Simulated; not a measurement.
# Simulated STM of NbGe2N4, 2 layers, AA'

What would an STM show on NbGe2N4, 2 layers, AA' at several biases?

Main program and level: unnamed code; plane-wave DFT, LDA, built-in PAW, in the first sound run; inputs show where later runs differ.

This is a report of a sequence of runs, with most program output left out.

In doubt: warnings of the run leave room for a lower electronic state (step 2), so energies may not be the lowest and differences between runs may mislead.

**1. Starting point**

The cell holds 14 atoms: 8 N, 4 Ge and 2 Nb. Its edges and angles: a = 3.020 Å, b = 3.020 Å, c = 67.151 Å, α = 90.0°, β = 90.0°, γ = 120.0°. Vacuum lies along c.

As a file:

```xyz
14
Lattice="3.0200 0.0000 0.0000 -1.5100 2.6154 0.0000 0.0000 0.0000 67.1514" Properties=species:S:1:pos:R:3
N     0.0000    0.0000   24.5500
Ge    0.0000    1.7436   25.1378
N     0.0000    1.7436   26.9778
Nb    0.0000    0.0000   28.2628
N     0.0000    1.7436   29.5479
Ge    0.0000    1.7436   31.3879
N     0.0000    0.0000   31.9757
N     0.0000    1.7436   35.1757
Ge    0.0000    0.0000   35.7634
N     0.0000    0.0000   37.6034
Nb    0.0000    1.7436   38.8885
N     0.0000    0.0000   40.1736
Ge    0.0000    0.0000   42.0136
N     0.0000    1.7436   42.6014
```

**2. Relaxation**

The starting cell is a guess, so the in-plane lattice and the atoms are relaxed first, with the slab cut off from its images along the normal.

input.yaml reads:

```yaml
crystal:
  lattice:
    - [3.02, 0.0, 0.0]
    - [-1.51, 2.6153967194, 0.0]
    - [0.0, 0.0, 67.1513641405]
  atoms:
    - { symbol: "N", position: [0.0, 0.0, 0.3655919774] }
    - { symbol: Ge, position: [0.3333333333, 0.6666666667, 0.3743448021] }
    - { symbol: "N", position: [0.3333333333, 0.6666666667, 0.4017455858] }
    - { symbol: Nb, position: [0.0, 0.0, 0.4208826045], spin: 1.0 }
    - { symbol: "N", position: [0.3333333333, 0.6666666667, 0.4400196232] }
    - { symbol: Ge, position: [0.3333333333, 0.6666666667, 0.4674204068] }
    - { symbol: "N", position: [0.0, 0.0, 0.4761732316] }
    - { symbol: "N", position: [0.3333333333, 0.6666666667, 0.5238267684] }
    - { symbol: Ge, position: [0.0, 0.0, 0.5325795932] }
    - { symbol: "N", position: [0.0, 0.0, 0.5599803768] }
    - { symbol: Nb, position: [0.3333333333, 0.6666666667, 0.5791173955], spin: 1.0 }
    - { symbol: "N", position: [0.0, 0.0, 0.5982544142] }
    - { symbol: Ge, position: [0.0, 0.0, 0.6256551979] }
    - { symbol: "N", position: [0.3333333333, 0.6666666667, 0.6344080226] }
  periodic: [true, true, false]
magnetization:
  spin_polarized: true
kpoints:
  mp_grid: { grid: [11, 11, 1] }
hamiltonian:
  xc: lda
scf:
  occupations: { method: fermi_dirac, width: 0.05 }
  convergence: { dr2_threshold: 1.0e-09 }
relax:
  f_tol: 0.015
  max_steps: 90
  cell: {}
output:
  write_potential: true
  write_density: true
  volumetric_format: npy
```

Launch:

```console
$ dft run input.yaml --threads 4 --pin off --max-ram 6144MiB --backend cpu --events-out ev --progress --plain --runs-dir out
```

The job ended after 6 min (4 threads of Arm Neoverse V2, shared host; peak memory 1.9 GiB).

Step by step:

| step | energy less that of the first step (eV) | largest force component (eV/Å) | volume (Å³) |
| --- | --- | --- | --- |
| 1 | 0.0000 | 1.7799 | 530.39 |
| 2 | -0.1591 | 0.6535 | 537.25 |
| 3 | -0.2793 | 0.1806 | 532.55 |
| 4 | -0.2977 | 0.1389 | 532.19 |
| 5 | -0.2983 | 0.0789 | 533.38 |
| 6 | -0.2999 | 0.0310 | 533.71 |
| 7 | -0.3003 | 0.0078 | 533.52 |
| 8 | -0.3003 | 0.0044 | 533.51 |
| 9* | -0.3040 | 0.0041 | 533.51 |
| 10 | -0.3039 | 0.0011 | 533.56 |
| 11* | -0.3040 | 0.0011 | 533.56 |

Relaxation steps marked * repeat the geometry before them on a plane-wave basis chosen anew for their cell, so energy and pressure can jump there.

The run keeps the 12 symmetry operations that it works with, so distortions that break them were not tested.

| cell as run | before | after | change |
| --- | --- | --- | --- |
| a (Å) | 3.020 | 3.029 | +0.3 % |
| b (Å) | 3.020 | 3.029 | +0.3 % |

The atoms that moved most (Å, along periodic axes as changes of fractional coordinates times the final cell, across vacuum about the mean position):

| atom | dx | dy | dz | length |
| --- | --- | --- | --- | --- |
| N3 | 0.000 | 0.000 | 0.417 | 0.417 |
| N12 | 0.000 | 0.000 | -0.417 | 0.417 |
| N14 | 0.000 | 0.000 | -0.405 | 0.405 |
| N1 | 0.000 | 0.000 | 0.405 | 0.405 |
| Ge2 | 0.000 | 0.000 | 0.401 | 0.401 |
| Ge13 | 0.000 | 0.000 | -0.401 | 0.401 |
| Nb11 | 0.000 | 0.000 | -0.339 | 0.339 |
| Nb4 | 0.000 | 0.000 | 0.339 | 0.339 |

The relaxed structure:

```cif
data_structure
_symmetry_space_group_name_H-M 'P 1'
_symmetry_Int_Tables_number 1
_cell_length_a 3.0290
_cell_length_b 3.0290
_cell_length_c 67.1514
_cell_angle_alpha 90.000
_cell_angle_beta 90.000
_cell_angle_gamma 120.000
_cell_volume 533.56
loop_
_atom_site_label
_atom_site_type_symbol
_atom_site_fract_x
_atom_site_fract_y
_atom_site_fract_z
_atom_site_occupancy
N1 N 0.00000 0.00000 0.37162 1
Ge2 Ge 0.33333 0.66667 0.38032 1
N3 N 0.33333 0.66667 0.40795 1
Nb4 Nb 0.00000 0.00000 0.42593 1
N5 N 0.33333 0.66667 0.44390 1
Ge6 Ge 0.33333 0.66667 0.47153 1
N7 N 0.00000 0.00000 0.48015 1
N8 N 0.33333 0.66667 0.51985 1
Ge9 Ge 0.00000 0.00000 0.52847 1
N10 N 0.00000 0.00000 0.55610 1
Nb11 Nb 0.33333 0.66667 0.57407 1
N12 N 0.00000 0.00000 0.59205 1
Ge13 Ge 0.00000 0.00000 0.61968 1
N14 N 0.33333 0.66667 0.62838 1
```

This step gave:

| Quantity | Value |
| --- | --- |
| energy at zero smearing | -28745.2124 eV |

The lattice constant a goes from 3.020 to 3.029 Å.

**3. Band densities for the images**

This step: plane-wave DFT, LDA, built-in PAW; Tersoff-Hamann images.

In the Tersoff-Hamann model the current follows the density of the states between the Fermi level and the bias, at the tip's place. That density is a faint tail, so the mesh is dense, empty bands are added and converged tightly, and narrow windows give the spectrum.

The cell differs from the one that the last finished run ended in (c 67.151 → 34.242 Å).

input.yaml reads:

```yaml
crystal:
  lattice:
    - [3.0289990731, 0.0, 0.0]
    - [-1.5144995366, 2.6231901454, 0.0]
    - [0.0, 0.0, 34.2421445008]
  atoms:
    - { symbol: "N", position: [0.0, 0.0, 0.2482321164] }
    - { symbol: Ge, position: [0.3333333333, 0.6666666667, 0.2653043179] }
    - { symbol: "N", position: [0.3333333333, 0.6666666667, 0.3194921164] }
    - { symbol: Nb, position: [0.0, 0.0, 0.3547400749] }
    - { symbol: "N", position: [0.3333333333, 0.6666666667, 0.3899910522] }
    - { symbol: Ge, position: [0.3333333333, 0.6666666667, 0.4441686648] }
    - { symbol: "N", position: [0.0, 0.0, 0.4610791415] }
    - { symbol: "N", position: [0.3333333333, 0.6666666667, 0.5389208585] }
    - { symbol: Ge, position: [0.0, 0.0, 0.5558313352] }
    - { symbol: "N", position: [0.0, 0.0, 0.6100089478] }
    - { symbol: Nb, position: [0.3333333333, 0.6666666667, 0.6452599251] }
    - { symbol: "N", position: [0.0, 0.0, 0.6805078836] }
    - { symbol: Ge, position: [0.0, 0.0, 0.7346956821] }
    - { symbol: "N", position: [0.3333333333, 0.6666666667, 0.7517678836] }
kpoints:
  mp_grid: { grid: [24, 24, 1] }
hamiltonian:
  xc: lda
scf:
  occupations: { method: fermi_dirac, width: 0.05 }
  convergence: { dr2_threshold: 1.0e-09 }
  n_extra_bands: 22
efield:
  axis: 3
  dipole_correction: true
  ramp_position: 0.97
  ramp_width: 0.06
output:
  band_densities:
    - { e_range: [-1.2, 0] }
    - { e_range: [-2.0, 0] }
    - { e_range: [-2.8, 0] }
    - { e_range: [0, 1.2] }
    - { e_range: [0, 2.0] }
    - { e_range: [0, 2.8] }
    - { e_range: [-3.0, -2.8] }
    - { e_range: [-2.8, -2.6] }
    - { e_range: [-2.6, -2.4] }
    - { e_range: [-2.4, -2.2] }
    - { e_range: [-2.2, -2.0] }
    - { e_range: [-2.0, -1.8] }
    - { e_range: [-1.8, -1.6] }
    - { e_range: [-1.6, -1.4] }
    - { e_range: [-1.4, -1.2] }
    - { e_range: [-1.2, -1.0] }
    - { e_range: [-1.0, -0.8] }
    - { e_range: [-0.8, -0.6] }
    - { e_range: [-0.6, -0.4] }
    - { e_range: [-0.4, -0.2] }
    - { e_range: [-0.2, 0.0] }
    - { e_range: [0.0, 0.2] }
    - { e_range: [0.2, 0.4] }
    - { e_range: [0.4, 0.6] }
    - { e_range: [0.6, 0.8] }
    - { e_range: [0.8, 1.0] }
    - { e_range: [1.0, 1.2] }
    - { e_range: [1.2, 1.4] }
    - { e_range: [1.4, 1.6] }
    - { e_range: [1.6, 1.8] }
    - { e_range: [1.8, 2.0] }
    - { e_range: [2.0, 2.2] }
    - { e_range: [2.2, 2.4] }
    - { e_range: [2.4, 2.6] }
    - { e_range: [2.6, 2.8] }
    - { e_range: [2.8, 3.0] }
  band_residual_tolerance: 0.0001
  dos: { projected: true, e_range: [-5, 4] }
  write_potential: true
  write_density: true
  volumetric_format: npy
```

Elapsed: 58 s, on 4 threads; peak memory 1.8 GiB; 3.8 min of CPU time.

Numbers from this step:

* energy at zero smearing: -28745.2090 eV
* work function, upper face: 6.025 eV
* dipole along the normal: 4.65e-7 e·Å
* decay constant at -1.2 V: 1.405 Å⁻¹
* decay constant at -2 V: 1.530 Å⁻¹
* decay constant at -2.8 V: 1.571 Å⁻¹
* decay constant at +1.2 V: 1.173 Å⁻¹
* decay constant at +2 V: 1.173 Å⁻¹
* decay constant at +2.8 V: 0.9727 Å⁻¹

Tip height over the top atom over a1 and a2. Constant current at the density 2.833e-05 e/Å^3, sample bias +2.8 V.

Ten even steps from '0' (3.492 Å) to '9' (3.512 Å):
```
999876543222222345678999
998866443221223446688999
888664432111123446688899
876644321111123446678888
766443211001123446677887
654432110001123445666666
444321100001123444566665
433211000001123344444444
322110000001122334444443
222110000011222333333333
221111111111222222222222
222111111122222222222222
222222222222211111111112
223333333222211111111122
334444443332211100111223
444444444332211000112233
456666544432211001122344
666666654432211111223445
778877664432211112234466
888887664432211122344667
899888664432211223446688
999988664432212234466889
999987654332222334567899
999887644322222344678899
```
Columns: a1 from 0 to 0.958; rows upwards: a2 from 0 to 0.958.

Tip height over the top atom over a1 and a2. Constant current at the density 1.976e-06 e/Å^3, sample bias +2 V.

Values in Å, 12 rows by 16 columns, each cell a mean:
```
3.501 3.501 3.502 3.503 3.503 3.504 3.505 3.504 3.504 3.504 3.504 3.503 3.502 3.501 3.501 3.501
3.501 3.502 3.504 3.506 3.507 3.509 3.510 3.510 3.509 3.508 3.506 3.505 3.503 3.501 3.500 3.500
3.501 3.503 3.506 3.509 3.511 3.512 3.513 3.513 3.511 3.509 3.506 3.503 3.501 3.499 3.498 3.499
3.501 3.504 3.508 3.511 3.513 3.514 3.514 3.513 3.510 3.507 3.503 3.500 3.497 3.496 3.496 3.497
3.501 3.505 3.509 3.512 3.514 3.514 3.513 3.511 3.506 3.502 3.498 3.494 3.492 3.492 3.494 3.496
3.501 3.505 3.509 3.511 3.512 3.511 3.509 3.506 3.500 3.496 3.492 3.489 3.488 3.489 3.492 3.496
3.501 3.505 3.508 3.509 3.509 3.507 3.504 3.499 3.494 3.490 3.486 3.485 3.485 3.487 3.491 3.496
3.501 3.504 3.506 3.506 3.504 3.502 3.498 3.493 3.489 3.485 3.483 3.483 3.484 3.488 3.492 3.496
3.501 3.503 3.504 3.503 3.500 3.498 3.494 3.490 3.486 3.484 3.483 3.484 3.487 3.490 3.494 3.497
3.501 3.501 3.502 3.501 3.498 3.496 3.492 3.490 3.488 3.487 3.487 3.488 3.491 3.493 3.496 3.498
3.501 3.501 3.500 3.499 3.498 3.496 3.494 3.493 3.492 3.492 3.493 3.493 3.495 3.497 3.499 3.500
3.501 3.501 3.501 3.500 3.499 3.499 3.499 3.498 3.498 3.499 3.499 3.499 3.499 3.500 3.500 3.501
```
Columns: a1 from 0 to 0.958; rows upwards: a2 from 0 to 0.958.

Tip height over the top atom over a1 and a2. Constant current at the density 1.682e-05 e/Å^3, sample bias -2.8 V.

Ten even steps from '0' (3.43 Å) to '9' (3.60 Å):
```
000123345566665543321000
001234556677766554321000
012345667788776654321000
123456778888877654321101
234567889999887654321111
235678899999887653221112
345678999999876543211112
456789999999876543211123
456789999998765432111123
567889999988765322111223
567889999887654321111234
567788888776543211011234
566778877665432110011234
556677766554321000001234
455666655433210000001233
445555544322110000011223
334444333221100000011223
233333222111000000011122
222222211111110011111112
111111111111111111111111
000011111122222222111111
000001112223333322211100
000011223334444333221100
000012234455555443221000
```
Columns: a1 from 0 to 0.958; rows upwards: a2 from 0 to 0.958.

Tip height over the top atom over a1 and a2. Constant current at the density 8.097e-06 e/Å^3, sample bias -2 V.

Values in Å, 12 rows by 16 columns, each cell a mean:
```
3.43 3.44 3.46 3.49 3.51 3.53 3.54 3.55 3.55 3.54 3.52 3.50 3.48 3.46 3.44 3.43
3.45 3.47 3.50 3.52 3.55 3.57 3.58 3.58 3.57 3.56 3.53 3.51 3.48 3.46 3.44 3.44
3.48 3.50 3.54 3.56 3.58 3.59 3.60 3.59 3.58 3.56 3.53 3.51 3.47 3.45 3.44 3.45
3.50 3.53 3.56 3.58 3.60 3.61 3.60 3.60 3.58 3.55 3.52 3.49 3.46 3.45 3.45 3.47
3.52 3.55 3.57 3.59 3.60 3.60 3.60 3.58 3.56 3.53 3.49 3.47 3.45 3.45 3.46 3.48
3.53 3.55 3.57 3.58 3.59 3.59 3.57 3.55 3.52 3.50 3.46 3.44 3.44 3.44 3.47 3.49
3.52 3.54 3.56 3.56 3.56 3.55 3.54 3.51 3.48 3.46 3.43 3.42 3.43 3.44 3.47 3.49
3.51 3.52 3.53 3.53 3.52 3.51 3.49 3.47 3.45 3.43 3.42 3.41 3.42 3.44 3.47 3.49
3.48 3.49 3.49 3.49 3.48 3.47 3.46 3.44 3.43 3.42 3.42 3.42 3.43 3.44 3.46 3.47
3.46 3.46 3.46 3.46 3.45 3.45 3.45 3.44 3.44 3.44 3.44 3.44 3.44 3.45 3.45 3.45
3.43 3.43 3.44 3.44 3.45 3.45 3.46 3.47 3.47 3.47 3.47 3.46 3.46 3.45 3.44 3.44
3.42 3.43 3.44 3.45 3.47 3.49 3.50 3.51 3.51 3.51 3.50 3.49 3.47 3.45 3.44 3.43
```
Columns: a1 from 0 to 0.958; rows upwards: a2 from 0 to 0.958.

Density over a1 and a2. Constant height 3.5 Å over the top atom, sample bias +2 V.

Ten even steps from '0' (1.90 × 1e-6 e/Å³) to '9' (2.05 × 1e-6 e/Å³):
```
555555556666666655555555
555566666777776666655555
555666777777777766655555
556677788888887776655555
556678889999888766555445
556778899999887765544444
556788999999887655444444
566789999999876654433344
567789999998776543322334
567789999987765432222234
567789999877654322112234
567788888776543211111234
567788887765432110011234
566778776654321000001234
566777766543210000001234
556676655432110000011234
556666554322100000012234
556665544321100000112344
555555443221110011122344
555555443222111112223445
555554443322222222334445
555554444333333333444455
555555444444444444445555
555555555555555555555555
```
Columns: a1 from 0 to 0.958; rows upwards: a2 from 0 to 0.958.

The local density of states 4 A over the top atom by energy, zero at the Fermi level; values in e/(Å³ eV):

| energy (eV) | mean over the cell | over N (atom 14) | over Ge (atom 13) |
| --- | --- | --- | --- |
| -2.90 | 1.0e-6 | 1.2e-6 | 9.1e-7 |
| -2.70 | 2.6e-6 | 2.9e-6 | 2.4e-6 |
| -2.30 | 2.0e-6 | 2.3e-6 | 1.8e-6 |
| -2.10 | 1.7e-6 | 2.7e-6 | 1.1e-6 |
| -1.70 | 1.5e-6 | 2.0e-6 | 1.3e-6 |
| -1.50 | 2.6e-6 | 3.1e-6 | 2.3e-6 |
| -1.30 | 5.7e-7 | 7.7e-7 | 4.7e-7 |
| -0.90 | 0 | 0 | 0 |
| -0.70 | 0 | 0 | 0 |
| -0.50 | 0 | 0 | 0 |
| -0.10 | 4.8e-7 | 5.7e-7 | 5.5e-7 |
| 0.10 | 8.0e-8 | 9.4e-8 | 9.2e-8 |
| 0.50 | 9.8e-8 | 1.0e-7 | 9.5e-8 |
| 0.70 | 1.7e-6 | 1.7e-6 | 1.7e-6 |
| 0.90 | 1.2e-6 | 1.2e-6 | 1.2e-6 |
| 1.30 | 0 | 0 | 0 |
| 1.50 | 0 | 0 | 0 |
| 1.70 | 0 | 0 | 0 |
| 2.10 | 0 | 0 | 0 |
| 2.30 | 2.6e-6 | 2.5e-6 | 2.6e-6 |
| 2.70 | 2.6e-5 | 2.6e-5 | 2.6e-5 |
| 2.90 | 3.2e-5 | 3.3e-5 | 3.2e-5 |

States from -2 to 0 eV. The planar mean of the window's density by height over the top atom:

| height over the top atom (Å) | planar mean of the window's density (e/Å³) |
| --- | --- |
| 1.50 | 0.00403 |
| 1.75 | 0.00187 |
| 2.00 | 8.6e-4 |
| 2.25 | 4.0e-4 |
| 2.50 | 1.8e-4 |
| 2.75 | 8.3e-5 |
| 3.00 | 3.8e-5 |
| 3.25 | 1.8e-5 |
| 3.50 | 8.1e-6 |
| 3.75 | 3.7e-6 |
| 4.00 | 1.7e-6 |
| 4.25 | 8.1e-7 |
| 4.50 | 3.8e-7 |
| 4.75 | 1.8e-7 |
| 5.00 | 8.4e-8 |
| 5.25 | 4.0e-8 |
| 5.50 | 1.9e-8 |
| 5.75 | 9.1e-9 |
| 6.00 | 4.4e-9 |
| 6.25 | 2.1e-9 |
| 6.50 | 1.0e-9 |
| 6.75 | 4.9e-10 |

Projected DOS per atom over height of the atomic layer and energy from the Fermi level. Layers: N Ge N Nb N Ge N N Ge N Nb N Ge N from below.

Ten even steps from '_' (0.00 states/eV) to '@' (2.31 states/eV), each cell a mean:
```
__....++....____....++....__
....__==__::....::__==__....
..::__--__::....::__--__::..
______..____________..______
____________________________
____________________________
____________________________
____________________________
______::____________::______
______@@____________@@______
______--____________--______
____________________________
____________________________
::__::__::__----__::__::__::
**__++..==__====__==..++__**
--__++::++__----__++::++__--
--__++::++__----__++::++__--
::__::..--__----__--..::__::
..__..::..__....__..::..__..
::__::::::__::::__::::::__::
::..------..::::..------..::
==..--::--..====..--::--..==
```
Columns: height of the atomic layer (Å) from 8.5 to 25.7 (not evenly spaced); rows upwards: energy from the Fermi level (eV) from -4.97 to 3.92.

Band density in the ca plane at fractional y = 0.667, with atoms of Ge and N and Nb within 0.2 Å of it.

Values in Å⁻³, 5 rows by 16 columns, each cell a mean:
```
0.01 0.00 0.00 0.00 0.00 0.00 0.00 0.00 0.04 0.02 0.00 0.00 0.00 0.00 0.00 0.00
0.01 0.00 0.00 0.00 0.00 0.00 0.00 0.01 0.06 0.03 0.01 0.00 0.00 0.00 0.00 0.00
0.03 0.01 0.00 0.00 0.02 0.02 0.01 0.05 0.12 0.10 0.02 0.01 0.02 0.00 0.00 0.00
0.04 0.01 0.00 0.00 0.03 0.04 0.01 0.07 0.15 0.15 0.02 0.01 0.03 0.00 0.00 0.00
0.01 0.00 0.00 0.00 0.00 0.00 0.00 0.02 0.08 0.04 0.01 0.00 0.00 0.00 0.00 0.00
```
Columns run along c (16.0 Å, from fractional 0.39 to 0.86 of the cell), rows up along a (3.0 Å). Atoms in or near the plane, at fractional coordinates: Ge at (0.44, 0.33), N at (0.54, 0.33), Nb at (0.65, 0.33), N at (0.75, 0.33).

Band density in the ca plane at fractional y = 0.667, with atoms of Ge and N and Nb within 0.2 Å of it.

Values in Å⁻³, 5 rows by 16 columns, each cell a mean:
```
0.00 0.00 0.00 0.00 0.00 0.00 0.01 0.02 0.02 0.01 0.03 0.10 0.03 0.01 0.02 0.02
0.00 0.00 0.00 0.00 0.00 0.00 0.01 0.01 0.01 0.02 0.05 0.07 0.05 0.02 0.01 0.01
0.00 0.00 0.00 0.00 0.00 0.00 0.00 0.00 0.01 0.07 0.23 0.03 0.20 0.09 0.01 0.00
0.00 0.00 0.00 0.00 0.00 0.00 0.00 0.00 0.02 0.10 0.30 0.03 0.26 0.13 0.02 0.00
0.00 0.00 0.00 0.00 0.00 0.00 0.00 0.01 0.01 0.03 0.09 0.06 0.08 0.03 0.01 0.01
```
Columns run along c (16.0 Å, from fractional 0.02 to 0.49 of the cell), rows up along a (3.0 Å). Atoms in or near the plane, at fractional coordinates: Ge at (0.27, 0.33), N at (0.32, 0.33), N at (0.39, 0.33), Ge at (0.44, 0.33).

Band density in the ca plane at fractional y = 0.667, with atoms of Ge and N and Nb within 0.2 Å of it.

Ten steps, logarithmic in the rise over the least value, from '0' (0.00 × 1e-1 Å⁻³) to '9' (9.99 × 1e-1 Å⁻³), each cell a mean:
```
00000000000000000123432332234446544322233234
00000000000000000123432332233446544321233234
00000000000000000123322322355555555542232233
00000000000000000012211223578754468864321111
00000000000000000001113434699863479985334211
00000000000000000001113434699863479985344211
00000000000000000011211223578854468864321111
00000000000000000013322322356555556543222223
```
Columns run along c (16.0 Å, from fractional 0.02 to 0.49 of the cell), rows up along a (3.0 Å). Atoms in or near the plane, at fractional coordinates: Ge at (0.27, 0.33), N at (0.32, 0.33), N at (0.39, 0.33), Ge at (0.44, 0.33).

By hand: a state at energy E under a flat barrier decays with κ = 0.512 √(barrier in eV) Å⁻¹. For the window at +1.2 V the mean barrier is 6.02 − (+0.60) = 5.42 eV, so κ = 1.19 Å⁻¹ for states at the zone centre; the fit gives 1.17 Å⁻¹. The two agree.

Over the biases and setpoints the corrugation runs from 0.020 to 0.20 Å.

**4. A changed input**

A run with a changed input: it repeats the earlier run that gave the images with kpoints.mp_grid.grid from [24, 24, 1] to [6, 6, 1]; its output block differs too.

input.yaml, the sections that differ from step 3:

```yaml
kpoints:
  mp_grid: { grid: [6, 6, 1] }
output:
  band_densities: [{ e_range: [-2.0, 0] }, { e_range: [0, 2.0] }]
  write_potential: true
  write_density: true
  volumetric_format: npy
# crystal, hamiltonian, scf, efield: as in step 3
```

Wall time 6.2 s (4 threads); peak memory 0.79 GiB; 24 s of CPU time.

| quantity | this run | earlier run | difference |
| --- | --- | --- | --- |
| work function, upper face (eV) | 6.044 | 6.025 | 0.019 |
| decay constant at -2 V (Å⁻¹) | 1.530 | 1.530 | -2.0e-4 |
| corrugation at -2 V, setpoint from 3.5 Å (Å) | 0.1953 | 0.1958 | -4.8e-4 |
| decay constant at +2 V (Å⁻¹) | 1.184 | 1.173 | 0.011 |
| corrugation at +2 V, setpoint from 3.5 Å (Å) | 0.04677 | 0.03211 | 0.015 |

What moves beyond 0.01 in its unit (for the dipole 0.5 % and 5e-5 e·Å, for corrugations under 0.1 Å a tenth of their size): corrugation at +2 V, setpoint from 3.5 Å (+0.0147 Å), work function, upper face (+0.0193 eV) and decay constant at +2 V (+0.0112 Å⁻¹).

The change shows in the results, which are not taken further.

(Continued in part 2 of 2.)

[Logs are printed without paths, hosts, clocks, repeated set-up lines and the standing remarks that a program may print on its own settings, such as how far it seeks lower states.]

[Hosts, paths, dates, database ids (printed as entryN), source tags and the programs' standing remarks are cut or masked in the printed files.]
